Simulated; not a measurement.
## YSF (P4/nmm): what size, symmetry and threads cost in G0W0

Wanted: scaling of time and memory of G0W0 for YSF (P4/nmm), at one physical accuracy.

Program: an electronic-structure code. Level of theory: G0W0 on r2SCAN, plane waves, PAW. Results are calculated unless marked as measured.

### Step 1. The structure

It takes space group P4/nmm (No. 129, tetragonal). The conventional cell has a = 3.773 Å, b = 3.773 Å, c = 6.827 Å, α = 90.00°, β = 90.00°, γ = 90.00°. Nearest to Y lie 4 F at 2.44 Å and 5 S at 2.81 to 2.86 Å. Nearest to S lie 5 Y at 2.81 to 2.86 Å. Nearest to F lie 4 Y at 2.44 Å. Farther neighbours and most contacts between anions are not listed.

The cell and positions are those that the Materials Project relaxed with its own functionals (PBE, PBE+U or r2SCAN), kept fixed. The default PAW set here is soft_2. Its files were made with PBE.

### Step 2. 6 atoms (1×1×1 cells), 4×4×2 mesh

G0W0 replaces the xc potential by the self-energy, built once from these orbitals. Only a window of levels is corrected, while the sums run over the empty bands that the input names.

Input file input.yaml:

```yaml
crystal:
  lattice:
    - [3.77298504, 0.0, 0.0]
    - [0.0, 3.77298504, 0.0]
    - [0.0, 0.0, 6.82666712]
  atoms:
    - { symbol: "Y", position: [0.0, 0.5, 0.22722802] }
    - { symbol: "Y", position: [0.5, 0.0, 0.77277198] }
    - { symbol: S, position: [0.0, 0.5, 0.64556719] }
    - { symbol: S, position: [0.5, 0.0, 0.35443281] }
    - { symbol: F, position: [0.0, 0.0, 0.0] }
    - { symbol: F, position: [0.5, 0.5, 0.0] }
kpoints:
  mp_grid: { grid: [4, 4, 2] }
hamiltonian:
  xc: r2scan
scf:
  occupations: { method: fixed }
gw:
  n_empty_bands: 102
  ecut_chi: 60.0
  qp_bands: [v1, c1]
  qp_kpoints: band_edges
  screening: { model: contour_deformation }
```

The run is started by

```bash
> dft run input.yaml --threads 16 --pin off --max-ram 36864MiB --backend cpu --events-out ev --progress --plain --runs-dir out
```

Numbers of over 12 decimals in the logs are rounded to 6 here.

The program printed:

```text
Engine: dft, aarch64-unknown-linux-gnu
Pseudopotentials: kind: paw
Pseudopotential: Y, paw, valence charge 11, recommended cutoff 500 eV (meta_gga), Y.paw
Pseudopotential: S, paw, valence charge 6, recommended cutoff 500 eV (meta_gga), S.paw
Pseudopotential: F, paw, valence charge 7, recommended cutoff 500 eV (meta_gga), F.paw
Functional definition: r2SCAN
  parameter k0 = 0.174
  parameter k1 = 0.065
  parameter a1 = 4.9479
  exchange = r2scan_x(k0 = k0, k1 = k1, a1 = a1)
  correlation = r2scan_c
Crystal: 6 atoms, lattice volume = 97.180 Å³
Basis set: ecut = 500 eV, 2449 PW (Γ), exchange–correlation on 120×120×200 points (64 copies of the dense FFT grid, shifted against one another)
Bands: 30, of which v1, the nominal top of the filled ones, is band 24 counted from 1 (23 counted from 0)
Symmetry: 16 space group operations
Space group: P4/nmm (ITA 129), of the structure as read, at distance tolerance 4.6e-5 Å
k-points: 12 of 32
Non-local potential: Y, projectors of the file, l = 0: 3, l = 1: 2, l = 2: 2, l = 3: 1
Non-local potential: S, projectors of the file, l = 0: 2, l = 1: 2, l = 2: 2
Non-local potential: F, projectors of the file, l = 0: 2, l = 1: 2, l = 2: 1
PAW form: soft (Blöchl's): semilocal exchange-correlation on the pseudo side does not see the compensation charge
PAW frozen core: Y, regenerated for the run's functional (the file was generated under x = pbe(κ = 0.804, μ = 0.219515), c = pbe(β = 0.066725))
PAW frozen core: S, regenerated for the run's functional (the file was generated under x = pbe(κ = 0.804, μ = 0.219515), c = pbe(β = 0.066725))
PAW frozen core: F, regenerated for the run's functional (the file was generated under x = pbe(κ = 0.804, μ = 0.219515), c = pbe(β = 0.066725))
PAW one-centre angular grid: Y, 590 points (default); XC on 160 Gauss nodes
PAW one-centre angular grid: S, 302 points (default); XC on 160 Gauss nodes
PAW one-centre angular grid: F, 302 points (default); XC on 160 Gauss nodes
Initial density: superposition of atomic densities (neutral atoms: chi_scale 0, normalization atom), corrected by the library's trained network
Initial wavefunctions: pseudopotential atomic-orbital guess
Functional: x = r2scan, c = r2scan; τ floored in thin density (d = 2e-4 eV/Å³)
SCF iter   1: F=—  HF=-11164.814513 eV  |F-HF|=—  |Δ(HF+E_count)|=         —  Δρ=8.70e-3  dr2=7.74e-2  dr2_τ=9.79e-2  ethr=1.77e-3  ⟨swp⟩=5.0  Hψ=1358  notcnv=0  defer=42
preconditioner: auto → Resta (q_TF=auto, 2.426 Å⁻¹)  ε∞=3.5  [insulator: Δε(μ)=1.802 eV  Ē_g=15.218 eV  n_scr=20 (ndim 8)  ℏωp=23.8 eV  f_vac=0.000  ε∞_Penn≈3.5]
SCF iter   2: F=—  HF=-11164.922468 eV  |F-HF|=—  |Δ(HF+E_count)|=   1.08e-1  Δρ=4.22e-3  dr2=1.37e-2  dr2_τ=1.25e-3  ethr=1.61e-4  ⟨swp⟩=2.6  Hψ=755  notcnv=0  defer=46
SCF iter   3: F=—  HF=-11164.920762 eV  |F-HF|=—  |Δ(HF+E_count)|=   1.71e-3  Δρ=1.33e-3  dr2=1.37e-3  dr2_τ=1.72e-4  ethr=2.86e-5  ⟨swp⟩=3.9  Hψ=669  notcnv=0  defer=48
SCF iter   4: F=—  HF=-11164.920757 eV  |F-HF|=—  |Δ(HF+E_count)|=   5.14e-6  Δρ=3.82e-4  dr2=8.31e-5  dr2_τ=1.24e-5  ethr=2.86e-6  ⟨swp⟩=2.0  Hψ=511  notcnv=0  defer=48
SCF iter   5: F=—  HF=-11164.920775 eV  |F-HF|=—  |Δ(HF+E_count)|=   1.81e-5  Δρ=6.98e-5  dr2=4.20e-6  dr2_τ=5.91e-7  ethr=1.73e-7  ⟨swp⟩=3.0  Hψ=697  notcnv=0  defer=43
SCF iter   6: F=—  HF=-11164.920776 eV  |F-HF|=—  |Δ(HF+E_count)|=   1.50e-6  Δρ=1.92e-5  dr2=3.53e-7  dr2_τ=4.10e-8  ethr=8.74e-9  ⟨swp⟩=2.5  Hψ=578  notcnv=0  defer=46
SCF iter   7: F=-11164.920776 eV  HF=-11164.920776 eV  |F-HF|=2.20e-9  |Δ(HF+E_count)|=   3.27e-8  Δρ=3.59e-6  dr2=1.21e-8  dr2_τ=1.37e-9  ethr=2.08e-10  ⟨swp⟩=8.9  Hψ=1341  notcnv=0
SCF 1 converged in 7 iterations: F = -11164.920776 eV  dr2 = 1.21e-8
[...]
NSCF: frozen V_eff on 12 k-points
G₀W₀ screening: q 1/12
[... further progress lines ...]
SCF converged after 7 iterations
Free energy (F): -11164.920776 eV
Harris-Foulkes:  -11164.920776 eV  (|F-HF|=2.20e-9)
Internal energy: -11164.920776 eV  (E = F + TS)
E sigma→0 (E₀):  -11164.920776 eV
Fermi energy:    9.398092 eV
--- Per-component energies (eV) ---
  E_band       = -233.978584
  E_kinetic    = 1243.540685
  E_local      = -2552.388513  (includes V_loc(G=0)·N_el)
  E_nonlocal   = 299.794374
  E_hartree    = 922.905486
  E_xc         = -684.378283
  E_vxc        = -872.797283  (∫ρ·V_xc dr)
  E_paw        = -7307.862523  (= ΣΔE_a)
  E_vpaw       = -247.384432  (= ΣTr[D̂ρ^β])
  E_aug_tail   = 0.002068  (compensation charges beyond the density's cutoff)
  E_vtau       = 49.443197  (kinetic-family band-sum trace: ∫τ·v_τ [+ j·A + Jᵃ·Aᵃ] dr)
  E_ewald      = -3085.943847
  E_core_change = -0.590223  (= ΣΔE_core)
  E_smearing   = -0.000000  (= −TS)
  E_closure    = 0.000000  (closes the sum)
  Σ components = -11164.920776   (vs F -11164.920776, Δ=0.00e0)
--- Band table (eV; the first three rows and the last of 12) ---
  k-point 0: bands = [... 20 lower, 7.7177, 9.2011, 9.3981, 9.3981, 11.1553, 12.8757, 13.5185, 13.6557, ... 2 higher]
  k-point 1: bands = [... 20 lower, 7.8066, 8.4774, 9.3354, 9.3354, 11.7478, 12.1098, 13.7336, 13.7626, ... 2 higher]
  k-point 2: bands = [... 20 lower, 7.5863, 7.9909, 8.5629, 9.2053, 12.8060, 13.3620, 13.8208, 13.9887, ... 2 higher]
  k-point 11: bands = [... 20 lower, 7.8750, 7.8750, 8.1052, 8.1052, 14.7638, 14.7638, 15.2262, 15.2262, ... 2 higher]
--- G₀W₀: contour deformation, 6 samples at zero and on the imaginary axis and 1 off it, 32 q-points, 102 empty bands' worth ---
  eigenvalues of the whole cell's RPA ε∞ on this k-mesh (on a slab, of 1 + 4πα/V) = 4.1528, 5.5264, 5.5264; static W/v taken at q = 0 is 0.199584
  gw.qp_kpoints: band_edges: 4 of 12 stored k-points solved, in 1 pass; an edge of the gap read off the rows below is read off those points alone
    valence top: of the k-points left out ik 6 came nearest to being solved in a further pass, in band 24 (counted from 1, as in the quasiparticle table): it holds the edge there only if its correction is more favourable than any solved in that band by at least 0.647 eV; those differ by 0.084 eV
    conduction bottom: of the k-points left out ik 6 came nearest to being solved in a further pass, in band 25 (counted from 1, as in the quasiparticle table): it holds the edge there only if its correction is more favourable than any solved in that band by at least 2.448 eV; those differ by 0.206 eV
    ik  band        ε_KS         Σx   Σc(E_QP)       V_xc       Z   E_QP_lin       E_QP  E_QP is
     0    24      9.3981   -18.6386     2.3219   -16.1182  0.7916     9.1992     9.1996  root
     0    25     11.1553    -7.5825    -3.8791   -12.1731  0.8174    11.8722    11.8668  root
     1    24      9.3354   -18.3444     2.2664   -15.8773  0.7915     9.1342     9.1347  root
     1    25     11.7478    -7.9806    -4.1646   -12.9625  0.8126    12.5732    12.5651  root
     2    24      9.2053   -18.5077     2.4604   -15.7687  0.7882     8.9258     8.9267  root
     2    25     12.8060    -8.5321    -4.2346   -13.6491  0.8036    13.6963    13.6884  root
     3    24      9.1290   -18.7424     2.5022   -15.9576  0.7882     8.8455     8.8464  root
     3    25     13.0921    -8.6323    -4.3815   -13.9313  0.8018    14.0202    14.0096  root
```

The job ended after 5.4 s (16 threads of Arm Neoverse V2, shared host; peak memory 1 GiB).

Numbers from this step:

```yaml
bands_summed: 126
rpa_eps_infinity_on_this_mesh_eigenvalues: 4.153, 5.526, 5.526
plane_waves_in_the_screening_matrix: 109
q_points_in_the_mesh: 32
g0w0_gap_on_the_mesh: 2.667 eV
k_of_the_valence_top: 0, 0, 0
k_of_the_conduction_bottom: 0, 0, 0
starting_gap_on_the_mesh: 1.757 eV
z_at_the_valence_top: 0.7916
z_at_the_conduction_bottom: 0.8174
least_direct_g0w0_gap_on_the_computed_points: 2.667 eV
```

The gap on the mesh goes from 1.76 eV to 2.67 eV, a correction of +0.91 eV. Between the two edge states, bare exchange in place of the xc potential would open the gap by 7.11 eV, and correlation takes back 6.20 eV.

### Step 3. No symmetry, 4×4×2 mesh

input.yaml: that of step 2 with these lines changed.

```diff
@@ -12,2 +12,3 @@
     - { symbol: F, position: [0.5, 0.5, 0.0] }
+  symmetry: { detect: false }
 kpoints:
```

The program printed:

```text
[...]
Crystal: 6 atoms, lattice volume = 97.180 Å³
Basis set: ecut = 500 eV, 2449 PW (Γ), exchange–correlation on 120×120×200 points (64 copies of the dense FFT grid, shifted against one another)
Bands: 30, of which v1, the nominal top of the filled ones, is band 24 counted from 1 (23 counted from 0)
Symmetry: 1 space group operations
k-points: 20 of 32 (time reversal used)
[...]
3    24      9.1290   -18.7424     2.5022   -15.9576  0.7882     8.8455     8.8464  root
     3    25     13.0921    -8.6323    -4.3815   -13.9313  0.8018    14.0202    14.0096  root
     6    24      9.2053   -18.5077     2.4604   -15.7687  0.7882     8.9258     8.9267  root
     6    25     12.8060    -8.5321    -4.2346   -13.6491  0.8036    13.6963    13.6884  root
     7    24      9.1290   -18.7424     2.5022   -15.9576  0.7882     8.8455     8.8464  root
     7    25     13.0921    -8.6323    -4.3815   -13.9313  0.8018    14.0202    14.0096  root
[key lines of the parts left out:]
SCF converged after 7 iterations
Free energy (F): -11164.920776 eV
Fermi energy:    9.398092 eV
```

Elapsed: 12 s, on 16 threads; peak memory 1.9 GiB; 2.5 min of CPU time.

This step gave:

```yaml
bands_summed: 126
rpa_eps_infinity_on_this_mesh_eigenvalues: 4.153, 5.526, 5.526
plane_waves_in_the_screening_matrix: 109
g0w0_gap_on_the_mesh: 2.667 eV
k_of_the_valence_top: 0, 0, 0
k_of_the_conduction_bottom: 0, 0, 0
starting_gap_on_the_mesh: 1.757 eV
least_direct_g0w0_gap_on_the_computed_points: 2.667 eV
```

Against the run with 4×4×2 mesh, 102 empty bands, screening to 60 eV, the gap moves by +0.000 eV.

### Step 4. 1 thread, 4×4×2 mesh

input.yaml: that of step 3 with these lines changed.

```diff
@@ -12,3 +12,2 @@
     - { symbol: F, position: [0.5, 0.5, 0.0] }
-  symmetry: { detect: false }
 kpoints:
```

The run is started by

```bash
> dft run input.yaml --threads 1 --pin off --max-ram 36864MiB --backend cpu --events-out ev --progress --plain --runs-dir out
```

The program printed:

```text
[...]
Crystal: 6 atoms, lattice volume = 97.180 Å³
Basis set: ecut = 500 eV, 2449 PW (Γ), exchange–correlation on 120×120×200 points (64 copies of the dense FFT grid, shifted against one another)
Bands: 30, of which v1, the nominal top of the filled ones, is band 24 counted from 1 (23 counted from 0)
Symmetry: 16 space group operations
[...]
k-points: 12 of 32
[...]
1    24      9.3354   -18.3444     2.2664   -15.8773  0.7915     9.1342     9.1347  root
     1    25     11.7478    -7.9806    -4.1646   -12.9625  0.8126    12.5732    12.5651  root
     2    24      9.2053   -18.5077     2.4604   -15.7687  0.7882     8.9258     8.9267  root
     2    25     12.8060    -8.5321    -4.2346   -13.6491  0.8036    13.6963    13.6884  root
     3    24      9.1290   -18.7424     2.5022   -15.9576  0.7882     8.8455     8.8464  root
     3    25     13.0921    -8.6323    -4.3815   -13.9313  0.8018    14.0202    14.0096  root
[key lines of the parts left out:]
SCF converged after 7 iterations
Free energy (F): -11164.920776 eV
Fermi energy:    9.398092 eV
```

It took 42 s on 1 thread; peak memory 0.5 GiB.

(Unchanged from step 3.)

Against the run with 4×4×2 mesh, 102 empty bands, screening to 60 eV, the gap moves by +0.000 eV.

### Step 5. 2 threads, 4×4×2 mesh

input.yaml is that of step 4.

The run is started by

```bash
> dft run input.yaml --threads 2 --pin off --max-ram 36864MiB --backend cpu --events-out ev --progress --plain --runs-dir out
```

The program printed:

```text
[...]
Crystal: 6 atoms, lattice volume = 97.180 Å³
Basis set: ecut = 500 eV, 2449 PW (Γ), exchange–correlation on 120×120×200 points (64 copies of the dense FFT grid, shifted against one another)
Bands: 30, of which v1, the nominal top of the filled ones, is band 24 counted from 1 (23 counted from 0)
Symmetry: 16 space group operations
[...]
k-points: 12 of 32
[...]
1    24      9.3354   -18.3444     2.2664   -15.8773  0.7915     9.1342     9.1347  root
     1    25     11.7478    -7.9806    -4.1646   -12.9625  0.8126    12.5732    12.5651  root
     2    24      9.2053   -18.5077     2.4604   -15.7687  0.7882     8.9258     8.9267  root
     2    25     12.8060    -8.5321    -4.2346   -13.6491  0.8036    13.6963    13.6884  root
     3    24      9.1290   -18.7424     2.5022   -15.9576  0.7882     8.8455     8.8464  root
     3    25     13.0921    -8.6323    -4.3815   -13.9313  0.8018    14.0202    14.0096  root
[key lines of the parts left out:]
SCF converged after 7 iterations
Free energy (F): -11164.920776 eV
Fermi energy:    9.398092 eV
```

It took 21 s on 2 threads; peak memory 0.54 GiB.

(Unchanged from step 3.)

Against the run with 4×4×2 mesh, 102 empty bands, screening to 60 eV, the gap moves by +0.000 eV.

### Step 6. 4 threads, 4×4×2 mesh

input.yaml is that of step 5.

The run is started by

```bash
> dft run input.yaml --threads 4 --pin off --max-ram 36864MiB --backend cpu --events-out ev --progress --plain --runs-dir out
```

The program printed:

```text
[...]
Crystal: 6 atoms, lattice volume = 97.180 Å³
Basis set: ecut = 500 eV, 2449 PW (Γ), exchange–correlation on 120×120×200 points (64 copies of the dense FFT grid, shifted against one another)
Bands: 30, of which v1, the nominal top of the filled ones, is band 24 counted from 1 (23 counted from 0)
Symmetry: 16 space group operations
[...]
k-points: 12 of 32
[...]
1    24      9.3354   -18.3444     2.2664   -15.8773  0.7915     9.1342     9.1347  root
     1    25     11.7478    -7.9806    -4.1646   -12.9625  0.8126    12.5732    12.5651  root
     2    24      9.2053   -18.5077     2.4604   -15.7687  0.7882     8.9258     8.9267  root
     2    25     12.8060    -8.5321    -4.2346   -13.6491  0.8036    13.6963    13.6884  root
     3    24      9.1290   -18.7424     2.5022   -15.9576  0.7882     8.8455     8.8464  root
     3    25     13.0921    -8.6323    -4.3815   -13.9313  0.8018    14.0202    14.0096  root
[key lines of the parts left out:]
SCF converged after 7 iterations
Free energy (F): -11164.920776 eV
Fermi energy:    9.398092 eV
```

Elapsed: 11 s, on 4 threads; peak memory 0.64 GiB; 42 s of CPU time.

(Unchanged from step 3.)

Against the run with 4×4×2 mesh, 102 empty bands, screening to 60 eV, the gap moves by +0.000 eV.

### Step 7. 8 threads, 4×4×2 mesh

input.yaml is that of step 6.

The run is started by

```bash
> dft run input.yaml --threads 8 --pin off --max-ram 36864MiB --backend cpu --events-out ev --progress --plain --runs-dir out
```

The program printed:

```text
[...]
Crystal: 6 atoms, lattice volume = 97.180 Å³
Basis set: ecut = 500 eV, 2449 PW (Γ), exchange–correlation on 120×120×200 points (64 copies of the dense FFT grid, shifted against one another)
Bands: 30, of which v1, the nominal top of the filled ones, is band 24 counted from 1 (23 counted from 0)
Symmetry: 16 space group operations
[...]
k-points: 12 of 32
[...]
1    24      9.3354   -18.3444     2.2664   -15.8773  0.7915     9.1342     9.1347  root
     1    25     11.7478    -7.9806    -4.1646   -12.9625  0.8126    12.5732    12.5651  root
     2    24      9.2053   -18.5077     2.4604   -15.7687  0.7882     8.9258     8.9267  root
     2    25     12.8060    -8.5321    -4.2346   -13.6491  0.8036    13.6963    13.6884  root
     3    24      9.1290   -18.7424     2.5022   -15.9576  0.7882     8.8455     8.8464  root
     3    25     13.0921    -8.6323    -4.3815   -13.9313  0.8018    14.0202    14.0096  root
[key lines of the parts left out:]
SCF converged after 7 iterations
Free energy (F): -11164.920776 eV
Fermi energy:    9.398092 eV
```

Wall time 6.6 s (8 threads); peak memory 0.84 GiB; 46 s of CPU time.

(Unchanged from step 3.)

Against the run with 4×4×2 mesh, 102 empty bands, screening to 60 eV, the gap moves by +0.000 eV.

### Step 8. 12 atoms (2×1×1 cells), 2×4×2 mesh

Input file input.yaml:

```yaml
crystal:
  lattice:
    - [7.54597008, 0.0, 0.0]
    - [0.0, 3.77298504, 0.0]
    - [0.0, 0.0, 6.82666712]
  atoms:
    - { symbol: "Y", position: [0.0, 0.5, 0.22722802] }
    - { symbol: "Y", position: [0.25, 0.0, 0.77277198] }
    - { symbol: S, position: [0.0, 0.5, 0.64556719] }
    - { symbol: S, position: [0.25, 0.0, 0.35443281] }
    - { symbol: F, position: [0.0, 0.0, 0.0] }
    - { symbol: F, position: [0.25, 0.5, 0.0] }
    - { symbol: "Y", position: [0.5, 0.5, 0.22722802] }
    - { symbol: "Y", position: [0.75, 0.0, 0.77277198] }
    - { symbol: S, position: [0.5, 0.5, 0.64556719] }
    - { symbol: S, position: [0.75, 0.0, 0.35443281] }
    - { symbol: F, position: [0.5, 0.0, 0.0] }
    - { symbol: F, position: [0.75, 0.5, 0.0] }
kpoints:
  mp_grid: { grid: [2, 4, 2] }
hamiltonian:
  xc: r2scan
scf:
  occupations: { method: fixed }
gw:
  n_empty_bands: 204
  ecut_chi: 60.0
  qp_bands: [v1, c1]
  qp_kpoints: band_edges
  screening: { model: contour_deformation }
```

The run is started by

```bash
> dft run input.yaml --threads 16 --pin off --max-ram 36864MiB --backend cpu --events-out ev --progress --plain --runs-dir out
```

The program printed:

```text
[...]
Crystal: 12 atoms, lattice volume = 194.361 Å³
Basis set: ecut = 500 eV, 4947 PW (Γ), exchange–correlation on 240×120×200 points (64 copies of the dense FFT grid, shifted against one another)
Bands: 60, of which v1, the nominal top of the filled ones, is band 48 counted from 1 (47 counted from 0)
Symmetry: 16 space group operations
[...]
k-points: 12 of 16
[...]
3    48      9.1290   -18.7424     2.5022   -15.9576  0.7882     8.8456     8.8465  root
     3    49     13.0921    -8.6323    -4.3810   -13.9313  0.8018    14.0207    14.0101  root
     6    48      9.2053   -18.5077     2.4605   -15.7687  0.7882     8.9258     8.9267  root
     6    49     12.8060    -8.5321    -4.2341   -13.6491  0.8036    13.6968    13.6889  root
     7    48      9.1290   -18.7424     2.5022   -15.9576  0.7882     8.8455     8.8465  root
     7    49     13.0921    -8.6323    -4.3811   -13.9313  0.8018    14.0206    14.0100  root
[key lines of the parts left out:]
SCF converged after 7 iterations
Free energy (F): -22329.841553 eV
Fermi energy:    9.398095 eV
```

It took 24 s on 16 threads; peak memory 3.1 GiB; 5.6 min of CPU time.

This step gave:

```
bands summed                                 : 252
RPA ε∞ on this mesh (eigenvalues)            : 4.153, 5.526, 5.526
plane waves in the screening matrix          : 209
G0W0 gap on the mesh                         : 2.668 eV
k of the valence top                         : 0, 0, 0
k of the conduction bottom                   : 0, 0, 0
starting gap on the mesh                     : 1.757 eV
least direct G0W0 gap on the computed points : 2.668 eV
```

The gap on the mesh goes from 1.76 eV to 2.67 eV, a correction of +0.91 eV. Between the two edge states, bare exchange in place of the xc potential would open the gap by 7.11 eV, and correlation takes back 6.20 eV.

(Part 1 of 2 ends here.)

[Paths, hosts, dates, memory and timing lines, banners, echoed tables and standing remarks are left out of the program output.]

[Logs are printed without paths, hosts, clocks, repeated set-up lines and the standing remarks that a program may print on its own settings, such as how far it seeks lower states.]

[Runs of the session that timed out or met a known fault of the program may be left out.]

[Cells called generated may have been cut or substituted from an entry of the Crystallography Open Database or the Materials Project.]

[Hosts, paths, dates, database ids (printed as entryN), source tags and the programs' standing remarks are cut or masked in the printed files.]
